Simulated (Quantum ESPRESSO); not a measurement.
# The (110) face of bcc Mo (7-atom slab): surface electronic structure

Wanted: the bands by layer, the work function or ionisation potential, and valence spectra of the (110) face of bcc Mo (7-atom slab).

Main program and level: Quantum ESPRESSO 7.5; DFT, PBEsol, plane waves, ultrasoft GBRV pseudopotentials, scalar-relativistic.

Report form: the programs' logs are mostly left out.

### 1. The structure

The cell holds 7 atoms: 7 Mo. Cell: a = 3.147 Å, b = 2.725 Å, c = 27.352 Å, α = 90.0°, β = 90.0°, γ = 54.7°. It derives from Mo. How the cell was made: stoichiometric; both faces alike; layers: 7. Regions: L1, 1 atom (1 Mo); L2, 1 atom (1 Mo); L3, 1 atom (1 Mo); mid, 1 atom (1 Mo); rest, 3 atoms (3 Mo). Vacuum lies along c.

### 2. Relaxation

The cut or typed positions aren't at rest, and spectra shift with geometry, so the relaxation comes first. 3 atoms are held to stand for the bulk.

Input file relax.in:

```
&control
  calculation = 'relax'
  prefix = 'pes'
  outdir = './tmp'
  pseudo_dir = './pp'
  tprnfor = .true.
  nstep = 45
  forc_conv_thr = 0.00117
/
&system
  ibrav = 0
  nat = 7
  ntyp = 1
  ecutwfc = 40.0
  ecutrho = 200.0
  occupations = 'smearing'
  nbnd = 57
  smearing = 'fd'
  degauss = 0.00367
/
&electrons
  conv_thr = 4.2e-08
  mixing_beta = 0.3
  electron_maxstep = 120
  mixing_mode = 'local-TF'
/
&ions
/
ATOMIC_SPECIES
Mo 95.9500 mo_pbesol_v1.uspp.F.UPF
CELL_PARAMETERS angstrom
 3.147000000 0.000000000 0.000000000
 1.573500000 2.225265040 0.000000000
 0.000000000 0.000000000 27.351590242
ATOMIC_POSITIONS crystal
Mo 0.000000000 0.000000000 0.744073382
Mo 0.500000000 0.000000000 0.662715588
Mo 0.000000000 0.000000000 0.581357794 0 0 0
Mo 0.500000000 0.000000000 0.500000000 0 0 0
Mo 0.000000000 0.000000000 0.418642206 0 0 0
Mo 0.500000000 0.000000000 0.337284412
Mo 0.000000000 0.000000000 0.255926618
K_POINTS automatic
14 14 1 0 0 0
```

On the command line:

```console
$ OMP_NUM_THREADS=1 mpirun -n 4 pw.x -nk 4 -in relax.in > relax.out
```

It took 21 min on 4 MPI ranks of Intel Xeon Platinum 8488C (Sapphire Rapids), shared host; 84 min of CPU time.

Relaxation path:

```csv
step,energy less that of the first step (eV),largest force (eV/Å)
1,0.0000,0.8487
2,-0.0419,0.6979
3,-0.0733,0.5261
4,-0.0977,0.2655
5,-0.1041,0.2658
6,-0.1086,0.2945
7,-0.1145,0.2759
8,-0.1225,0.1844
9,-0.1262,0.1807
10,-0.1263,0.1737
```

The atoms that moved most (Å):

```csv
atom,dx,dy,dz,length
Mo7,0.000,0.000,0.152,0.152
Mo1,0.000,0.000,-0.152,0.152
Mo6,0.000,0.000,0.013,0.013
Mo2,0.000,0.000,-0.013,0.013
```

This step gave:

- free energy: -13267.9537 eV
- Fermi energy: 10.22 eV

The relaxation ends 18 meV an atom lower, with a reported largest force of 0.17 eV/Å.

### 3. Self-consistent run

The self-consistent run comes first.

Input file scf.in:

```
&control
  calculation = 'scf'
  prefix = 'pes'
  outdir = './tmp'
  pseudo_dir = './pp'
  tprnfor = .true.
/
&system
  ibrav = 0
  nat = 7
  ntyp = 1
  ecutwfc = 40.0
  ecutrho = 200.0
  occupations = 'smearing'
  nbnd = 57
  smearing = 'fd'
  degauss = 0.00367
/
&electrons
  conv_thr = 4.2e-08
  mixing_beta = 0.3
  electron_maxstep = 120
  mixing_mode = 'local-TF'
/
ATOMIC_SPECIES
Mo 95.9500 mo_pbesol_v1.uspp.F.UPF
CELL_PARAMETERS angstrom
 3.146999920 0.000000000 0.000000000
 1.573499960 2.225265680 0.000000000
 0.000000000 0.000000000 27.351589680
ATOMIC_POSITIONS crystal
Mo 0.000000000 0.000000000 0.738529320
Mo 0.500000000 0.000000000 0.662232160
Mo 0.000000000 0.000000000 0.581357790
Mo 0.500000000 0.000000000 0.500000000
Mo 0.000000000 0.000000000 0.418642210
Mo 0.500000000 0.000000000 0.337767840
Mo 0.000000000 0.000000000 0.261470680
K_POINTS automatic
16 16 1 0 0 0
```

On the command line:

```console
$ OMP_NUM_THREADS=1 mpirun -n 4 pw.x -nk 4 -in scf.in > scf.out
```

It took 3.6 min on 4 MPI ranks; 14 min of CPU time.

This step gave:

* free energy: -13267.9909 eV
* Fermi energy: 10.21 eV

### 4. Planar potential and vacuum level

pp.x writes the bare plus Hartree potential and average.x takes its planar mean, whose flat part in the vacuum is the vacuum level.

Input file pp.in:

```
&inputpp
  prefix = 'pes'
  outdir = './tmp'
  filplot = 'v.dat'
  plot_num = 11
/
```

Input file average.in:

```
1
v.dat
1.0
400
3
3.779
```

On the command line:

```console
$ OMP_NUM_THREADS=1 pp.x -in pp.in > pp.out
$ OMP_NUM_THREADS=1 average.x < average.in > average.out
```

Run time: 3.5 s. Hardware: 1 MPI rank.

Numbers from this step:

```yaml
work_function_upper_face: 4.655 eV
work_function_lower_face: 4.655 eV
```

The planar mean, electrostatic potential oscillates, so the rows of the table below give means over windows of 2.19 Å about each position, cut where the curve ends. Its maxima inside the range that stand out by 2 % of the span (Å: eV): 8.2: -3.46, 10.3: -2.32, 12.6: -2.08, 14.8: -2.08, 17.0: -2.32, 19.1: -3.46. Its minima: 7.2: -34.2, 9.2: -34.6, 11.4: -34.4, 13.7: -34.5, 15.9: -34.4, 18.1: -34.6, 20.2: -34.2.

From the Fermi level. Table of planar mean, electrostatic potential by z; means over each step:

```csv
z (Å),"planar mean, electrostatic potential (eV)"
1.09,4.65
3.29,4.64
5.48,1.55
7.67,-17.1
9.86,-16.3
12.05,-16.1
14.24,-16.1
16.43,-16.3
18.62,-17.3
20.81,-13.5
23.00,4.43
25.19,4.65
```

### 5. Projected DOS and spectra

projwfc.x splits the states by atom and shell, which the spectra need, since each shell has its own cross section.

Input file projwfc.in:

```
&projwfc
  prefix = 'pes'
  outdir = './tmp'
  filpdos = 'pes'
  ngauss = 0
  degauss = 0.01102
  DeltaE = 0.05
  Emin = -19.79
  Emax = 22.21
/
```

On the command line:

```console
$ OMP_NUM_THREADS=1 mpirun -n 4 projwfc.x -in projwfc.in > projwfc.out
```

Elapsed: 4.8 s, on 4 MPI ranks.

Numbers from this step:

```
zero of energy                                 : Fermi level
share of occupied states in no projected shell : 0.0024 of the occupied states in the window
DOS at the Fermi level                         : 5.058 states/eV/cell
```

The DOS has structure finer than the step of the table below, so its rows give means over 0.5 eV, whole bins alone (the curve runs from -8.92 to -0.122 eV). Peaks (eV: height): total -3.92: 9.96, -3.02: 12.7, -1.72: 11.5; Mo 4d -3.92: 7.84, -3.02: 11.7, -1.72: 9.41; Mo 5p -3.92: 1.22, -3.02: 0.821, -1.72: 1.75, -0.72: 1.21; Mo 5s -4.82: 1.22, -1.72: 0.327.

DOS against E, zero at the Fermi level; means over each step; values in states/eV/cell:

```csv
E (eV),total,Mo 4d,Mo 5p,Mo 5s
-8.0,0,0,0,0
-7.5,0.00340,0,2.6e-4,0.00313
-7.0,0.149,4.6e-4,0.0224,0.126
-6.5,0.378,0.00495,0.101,0.271
-6.0,0.562,0.0220,0.200,0.339
-5.5,1.48,0.591,0.381,0.505
-5.0,5.66,3.79,0.846,1.02
-4.5,8.06,5.91,1.10,1.04
-4.0,9.36,7.30,1.17,0.872
-3.5,7.48,6.49,0.681,0.301
-3.0,11.6,10.7,0.752,0.121
-2.5,7.96,7.19,0.621,0.125
-2.0,8.63,7.28,1.12,0.211
-1.5,9.56,7.68,1.56,0.288
-1.0,5.69,4.35,1.12,0.201
-0.5,5.09,3.89,1.02,0.158
```

This run's widths, added to any smearing of the DOS itself: Gaussian 0.2 eV, Lorentzian 0.2 eV plus 0.05 an eV of depth. The intensity by binding energy, zero at the Fermi level; values in % of the maximum within 13 eV:

```csv
binding energy (eV),21.2 eV,40.8 eV,150 eV,1486.7 eV,9251.7 eV
-1.0,2.13,2.25,2.21,2.14,2.23
-0.5,4.01,4.29,4.17,4.00,4.06
0.0,23.9,26.2,25.0,23.7,22.8
0.5,44.4,49.2,46.9,44.0,44.6
1.0,52.2,57.5,55.1,51.9,53.1
1.5,79.5,83.7,81.9,79.6,77.9
2.0,78.1,79.5,79.1,78.4,72.8
2.5,79.9,81.7,80.7,79.7,69.1
3.0,99.6,99.6,99.6,99.6,84.9
3.5,73.3,72.8,74.3,74.4,76.6
4.0,71.4,71.6,74.5,73.9,98.0
4.5,57.9,56.1,61.0,61.6,96.7
5.0,37.1,35.1,39.8,40.7,77.2
5.5,13.5,12.7,15.4,15.7,40.7
6.0,5.00,4.81,6.47,6.43,24.4
6.5,2.77,2.70,3.85,3.78,17.0
7.0,1.81,1.78,2.40,2.36,9.60
7.5,1.29,1.28,1.51,1.50,4.08
8.0,0.987,0.975,1.09,1.09,2.29
8.5,0.783,0.775,0.851,0.848,1.59
```

Maxima picked by a test of local sharpness, so broad peaks and shoulders can be missing; peaks within 0.45 eV of a curve's cut are left out. Valence peaks, by row:

```csv
photon energy (eV),binding energy (eV),height (% of the maximum within 13 eV),main shell,its share (%)
21.2,3.947,71.75,Mo 4d,99.33
21.2,2.997,100,Mo 4d,99.69
21.2,1.697,85.98,Mo 4d,99.33
40.8,3.947,72.13,Mo 4d,99.56
40.8,2.997,100,Mo 4d,99.87
40.8,1.697,88.5,Mo 4d,99.77
150,3.947,74.87,Mo 4d,94.36
150,2.997,100,Mo 4d,98.58
150,1.697,87.66,Mo 4d,97.47
1487,3.947,74.19,Mo 4d,94.73
1487,2.997,100,Mo 4d,98.43
1487,1.697,86.39,Mo 4d,96.95
9252,4.197,100,Mo 4d,47.66
9252,3.047,85.26,Mo 4d,82.32
9252,1.697,82.97,Mo 4d,72.08
```

Shapes are the site's partial DOS without matrix elements, which overweights lines from ligand s bands. Intensity, Mo L-beta2 against emission energy less the core level's binding energy, zero at the Fermi level; read off at these points:

```csv
emission energy less the core level's binding energy (eV),"intensity, Mo L-beta2 (% of the unpolarised maximum)"
-8.92,5.33
-8.62,5.97
-8.32,6.73
-8.12,7.33
-7.82,8.39
-7.52,9.71
-7.22,11.4
-7.02,12.7
-6.72,15.3
-6.42,18.7
-6.12,23.3
-5.82,29.3
-5.62,34.3
-5.32,43.0
-5.02,52.8
-4.72,62.8
-4.42,72.1
-4.22,77.8
-3.92,85.2
-3.62,91.5
-3.32,96.5
-3.12,98.7
-2.82,100.0
-2.52,99.0
-2.22,96.4
-1.92,92.6
-1.72,89.2
-1.42,82.7
-1.12,74.7
-0.82,66.0
-0.52,56.8
-0.32,50.6
-0.02,41.3
0.28,32.7
0.58,25.6
0.78,21.8
1.08,17.4
1.38,14.2
```

Sums over each group's atoms; left-over states aren't shared out by site. Site centres, by row:

```csv
group,element,shell,occupied states,centre of occupied part (eV),centre up to the window's top (eV)
layer 1,Mo,5s,0.4402,-3.457,-3.464
layer 1,Mo,5p,0.7121,-2.247,-2.263
layer 1,Mo,4d,4.832,-2.324,-2.333
layer 2,Mo,5s,0.388,-4.601,-4.603
layer 2,Mo,5p,0.817,-2.983,-2.988
layer 2,Mo,4d,4.779,-3.017,-3.022
layer 3,Mo,5s,0.387,-4.484,-4.485
layer 3,Mo,5p,0.8231,-2.899,-2.904
layer 3,Mo,4d,4.78,-2.818,-2.824
middle,Mo,5s,0.3878,-4.447,-4.449
middle,Mo,5p,0.8357,-2.825,-2.831
middle,Mo,4d,4.755,-2.814,-2.82
other layers,Mo,5s,1.215,-4.149,-4.153
other layers,Mo,5p,2.352,-2.731,-2.74
other layers,Mo,4d,14.39,-2.718,-2.725
```

Window up to -0.1 eV. Shell moments, by row:

```csv
element,shell,occupied states an atom,centre of occupied part (eV),rms width of occupied part (eV),centre up to the window's top (eV),rms width up to the window's top (eV)
Mo,5s,0.4026,-4.19,1.578,-4.194,1.574
Mo,5p,0.7915,-2.745,1.67,-2.753,1.666
Mo,4d,4.791,-2.732,1.334,-2.738,1.329
```

The spectra weight each projected shell by its atomic cross section (Dirac–Hartree–Slater) and angular factor, for linear light with the analyser at 0° from the polarisation. Broadening, on top of any smearing of the DOS itself: a Gaussian of 0.2 eV and a Lorentzian of 0.2 eV plus 0.05 times the binding energy (full widths), Fermi edge at 77 K. Each atom is damped by exp[−depth/(λ cos θ)], θ = 30° from the normal, λ from the universal curve. Curves are cut 10 eV under the photon energy, above any shell that the free atom's threshold puts out of reach, or at the lower edge of the window: 8.9 eV at 21.2 eV, 8.9 eV at 40.8 eV, 8.9 eV at 150 eV, 8.9 eV at 1486.7 eV and 8.9 eV at 9251.7 eV. Dipole terms alone, which is rough above 3 keV; no background, satellites or final-state effects.

Share of each shell in the spectrum's area (%), by photon energy:

```csv
shell,21.2 eV,40.8 eV,150 eV,1486.7 eV,9251.7 eV
Mo 5s,0.1,0.2,3.5,2.8,35.1
Mo 5p,0.6,0.1,1.0,1.7,7.2
Mo 4d,99.3,99.6,95.6,95.5,57.7
```

At the Fermi level the DOS is 5.06 states/eV a cell, and on the broadened curves Mo 4d holds 82 % of the total there.

[end of part 1 of 2]

[Logs are printed without paths, hosts, clocks, repeated set-up lines and the standing remarks that a program may print on its own settings, such as how far it seeks lower states.]

[Hosts, paths, dates, database ids (printed as entryN), source tags and the programs' standing remarks are cut or masked in the printed files.]

[Maps of the electrostatic potential energy from the unnamed code leave out the sawtooth potential of an applied field or a dipole correction, so their vacuum need not be flat; work functions include it.]
